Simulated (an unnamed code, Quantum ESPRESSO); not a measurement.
# Thickness dependence of 1T-TiS2, part 2 of 8

Wanted: polarisability and band edges of 1T-TiS2, layer by layer.

Quantum ESPRESSO 7.5; plane-wave DFT, PBE, GBRV ultrasoft pseudopotentials; geometry by the unnamed code with PAW datasets.

So far: Set-up; Geometry from the unnamed code, 1 layer.

### Step 3. Ground state, 1 layer: no field

The zero-field run is the reference. tefield and dipfield are on already, so that all runs share k-points and boundary.

Level of this step: plane-wave DFT, PBE, GBRV ultrasoft pseudopotentials (Quantum ESPRESSO 7.5).

File n1.f0.in:

```
&control
  prefix = 'n1.f0'
  outdir = './out'
  pseudo_dir = './pseudo'
  calculation = 'scf'
  tprnfor = .true.
  tefield = .true.
  dipfield = .true.
/
&system
  ibrav = 0
  nat = 3
  ntyp = 2
  ecutwfc = 40
  ecutrho = 200
  occupations = 'smearing'
  smearing = 'fd'
  degauss = 0.004
  edir = 3
  emaxpos = 0.97
  eopreg = 0.04
  eamp = 0.0
  nbnd = 16
/
&electrons
  conv_thr = 1e-09
  mixing_beta = 0.4
  electron_maxstep = 120
  mixing_mode = 'plain'
/
ATOMIC_SPECIES
  S   32.0600  s_pbe_v1.4.uspp.F.UPF
  Ti  47.8670  ti_pbe_v1.4.uspp.F.UPF
CELL_PARAMETERS angstrom
  3.41649677293531 0.00000000000000 -0.00000000000000
  -1.70824838646765 2.95877299730953 -0.00000000000000
  -0.00000000000000 -0.00000000000000 20.11388289230000
ATOMIC_POSITIONS crystal
  S   0.666666666667 0.333333333333 0.429428710033
  Ti  0.000000000000 0.000000000000 0.500000031871
  S   0.333333333333 0.666666666667 0.570571258096
K_POINTS automatic
  12 12 1 0 0 0
```

The run is started by

```sh
OMP_NUM_THREADS=1 mpirun -n 4 pw.x -nk 4 -in n1.f0.in > n1.f0.out
```

The program printed:

```text
Program PWSCF v.7.5 starts
[citation notice left out]

     Parallel version (MPI & OpenMP), running on       4 processor cores
     Number of MPI processes:                 4
     Threads/MPI process:                     1

     MPI processes distributed on     1 nodes
[...]
Current dimensions of program PWSCF are:
     Max number of different atomic species (ntypx) = 10
     Max number of k-points (npk) =  40000
     Max angular momentum in pseudopotentials (lmaxx) =  4
     Presently no symmetry can be used with electric field

     K-points division:     npool     =       4
     Subspace diagonalization in iterative solution of the eigenvalue problem:
     a serial algorithm will be used

     G-vector sticks info
     --------------------
     sticks:   dense  smooth     PW     G-vecs:    dense   smooth      PW
     Sum         583     451    151                65637    46731    9035

     Using Slab Decomposition

     bravais-lattice index     =            0
     lattice parameter (alat)  =       6.4562  a.u.
     unit-cell volume          =    1372.0982 (a.u.)^3
     number of atoms/cell      =            3
     number of atomic types    =            2
     number of electrons       =        24.00
     number of Kohn-Sham states=           16
     kinetic-energy cutoff     =      40.0000  Ry
     charge density cutoff     =     200.0000  Ry
     scf convergence threshold =      1.0E-09
     mixing beta               =       0.4000
     number of iterations used =            8  plain     mixing
     Exchange-correlation=  SLA  PW   PBX  PBC
                           (   1   4   3   4   0   0   0)

     celldm(1)=   6.456243  celldm(2)=   0.000000  celldm(3)=   0.000000
     celldm(4)=   0.000000  celldm(5)=   0.000000  celldm(6)=   0.000000

     crystal axes: (cart. coord. in units of alat)
               a(1) = (   1.000000   0.000000  -0.000000 )
               a(2) = (  -0.500000   0.866025  -0.000000 )
               a(3) = (  -0.000000  -0.000000   5.887283 )

     reciprocal axes: (cart. coord. in units 2 pi/alat)
               b(1) = (  1.000000  0.577350  0.000000 )
               b(2) = (  0.000000  1.154701  0.000000 )
               b(3) = (  0.000000  0.000000  0.169858 )

     PseudoPot. # 1 for S  read from file:
     ./pseudo/s_pbe_v1.4.uspp.F.UPF
     Pseudo is Ultrasoft + core correction, Zval =  6.0
     Generated by new atomic code, or converted to UPF format
     Using radial grid of  907 points,  6 beta functions with:
                l(1) =   0
                l(2) =   0
                l(3) =   1
                l(4) =   1
                l(5) =   2
                l(6) =   2
     Q(r) pseudized with  8 coefficients,  rinner =    1.300   1.300   1.300
                                                       1.300   1.300

     PseudoPot. # 2 for Ti read from file:
     ./pseudo/ti_pbe_v1.4.uspp.F.UPF
     Pseudo is Ultrasoft + core correction, Zval = 12.0
     Generated by new atomic code, or converted to UPF format
     Using radial grid of  851 points,  6 beta functions with:
                l(1) =   0
                l(2) =   0
                l(3) =   1
                l(4) =   1
                l(5) =   2
                l(6) =   2
     Q(r) pseudized with  6 coefficients,  rinner =    1.000   1.000   1.000
                                                       1.000   1.000

     atomic species   valence    mass     pseudopotential
     S                 6.00    32.06000     S ( 1.00)
     Ti               12.00    47.86700     Ti( 1.00)

     No symmetry found

   Cartesian axes

     site n.     atom                  positions (alat units)
         1        S      tau(   1) = (   0.5000000   0.2886751   2.5281683  )
         2        Ti     tau(   2) = (   0.0000000   0.0000000   2.9436416  )
         3        S      tau(   3) = (  -0.0000000   0.5773503   3.3591144  )

     number of k points=    74  Fermi-Dirac smearing, width (Ry)=  0.0040
                       cart. coord. in units 2pi/alat
        k(    1) = (   0.0000000   0.0000000   0.0000000), wk =   0.0138889
        k(    2) = (   0.0000000   0.0962250   0.0000000), wk =   0.0277778
        k(    3) = (   0.0000000   0.1924501   0.0000000), wk =   0.0277778
        k(    4) = (   0.0000000   0.2886751   0.0000000), wk =   0.0277778
        k(    5) = (   0.0000000   0.3849002   0.0000000), wk =   0.0277778
        k(    6) = (   0.0000000   0.4811252   0.0000000), wk =   0.0277778
        k(    7) = (   0.0000000  -0.5773503   0.0000000), wk =   0.0138889
        k(    8) = (   0.0833333   0.0481125   0.0000000), wk =   0.0277778
        k(    9) = (   0.0833333   0.1443376   0.0000000), wk =   0.0277778
        k(   10) = (   0.0833333   0.2405626   0.0000000), wk =   0.0277778
[...]
k(   74) = (  -0.5000000  -0.8660254   0.0000000), wk =   0.0138889

     Dense  grid:    65637 G-vectors     FFT dimensions: (  30,  30, 180)

     Smooth grid:    46731 G-vectors     FFT dimensions: (  25,  25, 160)

     Check: negative core charge=   -0.000001

     Initial potential from superposition of free atoms

     starting charge      22.9999, renormalised to      24.0000

     negative rho (up, down):  4.528E-03 0.000E+00

     Adding external electric field

     Computed dipole along edir(3) :
        Dipole                0.0000 Ry au,          0.0000 Debye
        Dipole field          0.0000 Ry au,

        Potential amp.       -0.0000 Ry
        Total length         36.4893 bohr

     Starting wfcs are   18 randomized atomic wfcs

     Self-consistent Calculation

     iteration #  1     ecut=    40.00 Ry     beta= 0.40
     Davidson diagonalization with overlap
     ethr =  1.00E-02,  avg # of iterations =  2.4

     Threshold (ethr) on eigenvalues was too large:
     Diagonalizing with lowered threshold

     Davidson diagonalization with overlap
     ethr =  6.75E-04,  avg # of iterations =  2.0

     negative rho (up, down):  4.519E-03 0.000E+00

     Adding external electric field

     Computed dipole along edir(3) :
        Dipole                0.0000 Ry au,          0.0001 Debye
        Dipole field          0.0000 Ry au,

        Potential amp.       -0.0000 Ry
        Total length         36.4893 bohr

     total energy              =    -167.70093850 Ry
     estimated scf accuracy    <       0.20832658 Ry

     iteration #  2     ecut=    40.00 Ry     beta= 0.40
[...]
negative rho (up, down):  4.485E-03 0.000E+00

[...]
Dipole               -0.0002 Ry au,         -0.0006 Debye
[...]
total energy              =    -167.73036121 Ry
     estimated scf accuracy    <       0.01088528 Ry

     iteration #  3     ecut=    40.00 Ry     beta= 0.40
[...]
negative rho (up, down):  4.499E-03 0.000E+00

[...]
Dipole                0.0004 Ry au,          0.0011 Debye
[...]
total energy              =    -167.73273356 Ry
     estimated scf accuracy    <       0.00485801 Ry

     iteration #  4     ecut=    40.00 Ry     beta= 0.40
[...]
negative rho (up, down):  4.443E-03 0.000E+00

[...]
Dipole               -0.0007 Ry au,         -0.0018 Debye
[...]
total energy              =    -167.73290586 Ry
     estimated scf accuracy    <       0.00424452 Ry

     iteration #  5     ecut=    40.00 Ry     beta= 0.40
[...]
negative rho (up, down):  4.469E-03 0.000E+00

[...]
Dipole                0.0023 Ry au,          0.0059 Debye
[...]
total energy              =    -167.73335439 Ry
     estimated scf accuracy    <       0.00093205 Ry

     iteration #  6     ecut=    40.00 Ry     beta= 0.40
[...]
negative rho (up, down):  4.485E-03 0.000E+00

[...]
Dipole               -0.0033 Ry au,         -0.0085 Debye
[...]
total energy              =    -167.73360250 Ry
     estimated scf accuracy    <       0.00009503 Ry

     iteration #  7     ecut=    40.00 Ry     beta= 0.40
[...]
negative rho (up, down):  4.487E-03 0.000E+00

[...]
Dipole               -0.0003 Ry au,         -0.0006 Debye
[...]
total energy              =    -167.73358896 Ry
     estimated scf accuracy    <       0.00008181 Ry

     iteration #  8     ecut=    40.00 Ry     beta= 0.40
[...]
negative rho (up, down):  4.493E-03 0.000E+00

[...]
Dipole                0.0000 Ry au,          0.0001 Debye
[...]
total energy              =    -167.73360439 Ry
     estimated scf accuracy    <       0.00000249 Ry

     iteration #  9     ecut=    40.00 Ry     beta= 0.40
[...]
negative rho (up, down):  4.497E-03 0.000E+00

[...]
Dipole               -0.0001 Ry au,         -0.0003 Debye
[...]
total energy              =    -167.73360509 Ry
     estimated scf accuracy    <       0.00000065 Ry

     iteration # 10     ecut=    40.00 Ry     beta= 0.40
[...]
negative rho (up, down):  4.499E-03 0.000E+00

[...]
Dipole                0.0000 Ry au,          0.0001 Debye
[...]
total energy              =    -167.73360526 Ry
     estimated scf accuracy    <       0.00000010 Ry

     iteration # 11     ecut=    40.00 Ry     beta= 0.40
[...]
negative rho (up, down):  4.501E-03 0.000E+00

[...]
Dipole               -0.0000 Ry au,         -0.0000 Debye
[...]
total energy              =    -167.73360527 Ry
     estimated scf accuracy    <       0.00000001 Ry

     iteration # 12     ecut=    40.00 Ry     beta= 0.40
[...]
negative rho (up, down):  4.502E-03 0.000E+00

[...]
Dipole                0.0000 Ry au,          0.0000 Debye
[...]
total energy              =    -167.73360528 Ry
     estimated scf accuracy    <          1.1E-09 Ry

     iteration # 13     ecut=    40.00 Ry     beta= 0.40
[...]
negative rho (up, down):  4.503E-03 0.000E+00

[...]
Dipole               -0.0000 Ry au,         -0.0000 Debye
[...]
End of self-consistent calculation

          k = 0.0000 0.0000 0.0000 (  5945 PWs)   bands (ev):

   -59.6623 -35.8899 -35.8396 -35.8396 -15.4776 -14.2572  -6.5154  -4.7214
    -4.7214  -3.3553  -1.9513  -1.9513  -1.5138  -1.5138  -0.8692   1.6494

          k = 0.0000 0.0962 0.0000 (  5893 PWs)   bands (ev):

   -59.6615 -35.8883 -35.8481 -35.8416 -15.3978 -14.2319  -6.4239  -4.9704
    -4.6926  -3.1522  -2.6424  -2.3431  -1.3446  -1.1375  -0.7131   1.3559

          k = 0.0000 0.1925 0.0000 (  5903 PWs)   bands (ev):

   -59.6594 -35.8838 -35.8712 -35.8468 -15.1697 -14.1618  -6.1651  -5.4212
    -4.6250  -3.7510  -2.9065  -2.8219  -1.4022  -0.7222  -0.4430   0.9360

          k = 0.0000 0.2887 0.0000 (  5873 PWs)   bands (ev):

   -59.6565 -35.9029 -35.8774 -35.8540 -14.8300 -14.0629  -5.9022  -5.7432
    -4.8318  -4.5722  -3.1662  -2.9920  -1.5728  -0.5009  -0.2548   0.9407

          k = 0.0000 0.3849 0.0000 (  5857 PWs)   bands (ev):

   -59.6536 -35.9341 -35.8712 -35.8612 -14.4485 -13.9583  -6.3317  -5.7893
    -5.1497  -4.5866  -3.3902  -3.3276  -1.7308  -0.4561  -0.1528   1.3610

          k = 0.0000 0.4811 0.0000 (  5854 PWs)   bands (ev):

   -59.6515 -35.9569 -35.8666 -35.8665 -14.1394 -13.8698  -6.8993  -5.9621
    -4.8619  -4.6438  -3.7619  -3.3583  -1.8378  -0.4768  -0.1122   1.5907

[...]
the Fermi energy is    -1.9663 ev

!    total energy              =    -167.73360528 Ry
     estimated scf accuracy    <          1.1E-10 Ry
     smearing contrib. (-TS)   =      -0.00028922 Ry
     internal energy E=F+TS    =    -167.73331606 Ry

     The total energy is F=E-TS. E is the sum of the following terms:
     one-electron contribution =    -875.40574828 Ry
     hartree contribution      =     437.11324748 Ry
     xc contribution           =     -34.88187708 Ry
     ewald contribution        =     305.44106181 Ry
     electric field correction =       0.00000000 Ry

     convergence has been achieved in  13 iterations

     negative rho (up, down):  4.503E-03 0.000E+00

     Forces acting on atoms (cartesian axes, Ry/au):

     atom    1 type  1   force =     0.00000003   -0.00000000    0.00035694
     atom    2 type  2   force =    -0.00000004   -0.00000003   -0.00000192
     atom    3 type  1   force =     0.00000001    0.00000003   -0.00035502

     Total force =     0.000503     Total SCF correction =     0.000032

[...]
=------------------------------------------------------------------------------=
   JOB DONE.
=------------------------------------------------------------------------------=
[key lines of the parts left out:]
Dipole field         -0.0000 Ry au,
```

Numbers from this step:

```
free energy                          : -2282.1320 eV
energy at zero smearing              : -2282.1300 eV
Fermi energy                         : -1.966 eV
dipole along the normal              : 0 e·Å
valence top, on the run's zero       : -1.951 eV
conduction bottom, on the run's zero : -1.881 eV
gap by band count                    : 0.07021 eV
```

The run needed 13 iterations to bring the estimated error under 1e-09 Ry; the largest force on any atom, held or free, is 0.01 eV/Å.

### Step 4. Electrostatic potential, 1 layer

plot_num = 11 writes the bare and Hartree potential. It leaves out exchange and correlation, which fade slowly, so it flattens close to the surface.

File n1.f0.pot.in:

```
&inputpp
  prefix = 'n1.f0'
  outdir = './out'
  filplot = 'n1.f0.pot.dat'
  plot_num = 11
/
```

The run is started by

```sh
OMP_NUM_THREADS=1 mpirun -n 4 pp.x -in n1.f0.pot.in > n1.f0.pot.out
```

The program printed:

```text
[banner, memory and clock lines left out]
Program POST-PROC v.7.5 starts

          URL

     ./out/n1.f0.save/

     IMPORTANT: XC functional enforced from input :
     Exchange-correlation= PBE
                           (   1   4   3   4   0   0   0)
     Any further DFT definition will be discarded
     Please, verify this is what you really want

     Check: negative core charge=   -0.000001

     negative rho (up, down):  4.503E-03 0.000E+00

     Adding external electric field

     Computed dipole along edir(3) :
        Dipole               -0.0000 Ry au,         -0.0000 Debye
        Dipole field         -0.0000 Ry au,

        Potential amp.        0.0000 Ry
        Total length         36.4893 bohr

     Calling punch_plot, plot_num =  11

     Adding external electric field

     Computed dipole along edir(3) :
        Dipole               -0.0000 Ry au,         -0.0000 Debye
        Dipole field         -0.0000 Ry au,

        Potential amp.        0.0000 Ry
        Total length         36.4893 bohr

     Writing data to file  n1.f0.pot.dat
     Message from routine chdens:
     namelist plot not found or invalid, exiting
```

This step gave:

```
slope of the potential above                                          : 2.68e-5 eV/Å
upper vacuum line continued to the top atoms, over the valence top    : 5.795 eV
slope of the potential below                                          : -1.90e-5 eV/Å
lower vacuum line continued to the bottom atoms, over the valence top : 5.795 eV
vacuum level at the upper face over the valence top of the mesh       : 5.795 eV
vacuum level at the lower face over the valence top of the mesh       : 5.795 eV
```

Electrostatic potential energy of an electron, with the sawtooth; zero at the highest filled level of the SCF mesh. The potential energy, planar mean by z:

| z (Å) | potential energy, planar mean (eV) |
| --- | --- |
| 0 | 5.79 |
| 1 | 5.79 |
| 2 | 5.79 |
| 3 | 5.79 |
| 4 | 5.79 |
| 5 | 5.79 |
| 6 | 5.78 |
| 7 | 5.54 |
| 8 | -0.121 |
| 9 | -8.55 |
| 10 | -14.1 |
| 11 | -7.07 |
| 12 | -2.43 |
| 13 | 5.44 |
| 14 | 5.78 |
| 15 | 5.79 |
| 16 | 5.79 |
| 17 | 5.79 |
| 18 | 5.79 |
| 19 | 5.79 |
| 20 | 5.79 |

### Step 5. Ground state, 1 layer: field 0.1 V/Å

eamp is the field in Hartree atomic units (1 a.u. = 51.42 V/Å). With dipfield on, it is the field in the vacuum beside an isolated sheet. The run starts from the density of the one before.

n1.f1.in is the input of step 3 with these lines changed:

```diff
@@ -1,3 +1,3 @@
 &control
-  prefix = 'n1.f0'
+  prefix = 'n1.f1'
   outdir = './out'
@@ -21,3 +21,3 @@
   eopreg = 0.04
-  eamp = 0.0
+  eamp = 0.00194469
   nbnd = 16
@@ -29,2 +29,3 @@
   mixing_mode = 'plain'
+  startingpot = 'file'
 /
```

The run is started by

```sh
cp -r out/n1.f0.save out/n1.f1.save
OMP_NUM_THREADS=1 mpirun -n 4 pw.x -nk 4 -in n1.f1.in > n1.f1.out
```

The program printed:

```text
[banner, memory and clock lines left out]
Program PWSCF v.7.5 starts
[...]
number of electrons       =        24.00
     number of Kohn-Sham states=           16
     kinetic-energy cutoff     =      40.0000  Ry
     charge density cutoff     =     200.0000  Ry
[...]
number of k points=    74  Fermi-Dirac smearing, width (Ry)=  0.0040
[...]
Dense  grid:    65637 G-vectors     FFT dimensions: (  30,  30, 180)
[...]
The initial density is read from file :
[...]
negative rho (up, down):  4.503E-03 0.000E+00
[...]
Starting wfcs are   18 randomized atomic wfcs
[...]
negative rho (up, down):  4.501E-03 0.000E+00
[...]
estimated scf accuracy    <       0.00889103 Ry
[...]
negative rho (up, down):  4.498E-03 0.000E+00
[...]
estimated scf accuracy    <       0.09790632 Ry
[...]
negative rho (up, down):  4.499E-03 0.000E+00
[...]
estimated scf accuracy    <       0.00026675 Ry
[...]
negative rho (up, down):  4.500E-03 0.000E+00
[...]
estimated scf accuracy    <       0.00000303 Ry
[...]
negative rho (up, down):  4.501E-03 0.000E+00
[...]
estimated scf accuracy    <       0.00000105 Ry
[...]
negative rho (up, down):  4.502E-03 0.000E+00
[...]
estimated scf accuracy    <       0.00000014 Ry
[...]
negative rho (up, down):  4.502E-03 0.000E+00
[...]
estimated scf accuracy    <       0.00000006 Ry
[...]
negative rho (up, down):  4.502E-03 0.000E+00
[...]
estimated scf accuracy    <          5.2E-09 Ry
[...]
negative rho (up, down):  4.502E-03 0.000E+00
[...]
Computed dipole along edir(3) :
        Dipole                0.0508 Ry au,          0.1292 Debye
        Dipole field          0.0005 Ry au,
        E field amplitude [Ha a.u.]:  1.9447E-03
        Potential amp.        0.1079 Ry
        Total length         36.4893 bohr
[...]
the Fermi energy is    -1.9513 ev
!    total energy              =    -167.73370399 Ry
     estimated scf accuracy    <          5.2E-10 Ry
     smearing contrib. (-TS)   =      -0.00028919 Ry
     internal energy E=F+TS    =    -167.73341480 Ry
[...]
one-electron contribution =    -875.40480886 Ry
     hartree contribution      =     437.11235650 Ry
     xc contribution           =     -34.88185021 Ry
     ewald contribution        =     305.44106181 Ry
     electric field correction =      -0.00017404 Ry
     convergence has been achieved in   9 iterations
     negative rho (up, down):  4.502E-03 0.000E+00
[...]
Total force =     0.001506     Total SCF correction =     0.000105
[...]
```

Numbers from this step:

| Quantity | Value |
| --- | --- |
| free energy | -2282.1333 eV |
| energy at zero smearing | -2282.1313 eV |
| Fermi energy | -1.951 eV |
| dipole along the normal | 0.02690 e·Å |
| valence top, on the run's zero | -1.936 eV |
| conduction bottom, on the run's zero | -1.866 eV |
| gap by band count | 0.07026 eV |

### Step 6. Potential by pp.x, 1 layer

File n1.f1.pot.in:

```
&inputpp
  prefix = 'n1.f1'
  outdir = './out'
  filplot = 'n1.f1.pot.dat'
  plot_num = 11
/
```

The run is started by

```sh
OMP_NUM_THREADS=1 mpirun -n 4 pp.x -in n1.f1.pot.in > n1.f1.pot.out
```

This step gave:

| Quantity | Value |
| --- | --- |
| slope of the potential above | 0.1000 eV/Å |
| upper vacuum line continued to the top atoms, over the valence top | 5.696 eV |
| slope of the potential below | 0.09998 eV/Å |
| lower vacuum line continued to the bottom atoms, over the valence top | 5.894 eV |

The slope in the vacuum is 0.100 eV/Å for an applied 0.10 V/Å, as it should be.

(Continued in part 3 of 8.)

[Logs are printed without paths, hosts, clocks, repeated set-up lines and the standing remarks that a program may print on its own settings, such as how far it seeks lower states.]

[Hosts, paths, dates, database ids (printed as entryN), source tags and the programs' standing remarks are cut or masked in the printed files.]

[Maps of the electrostatic potential energy from the unnamed code leave out the sawtooth potential of an applied field or a dipole correction, so their vacuum need not be flat; planar profiles and work functions include it.]
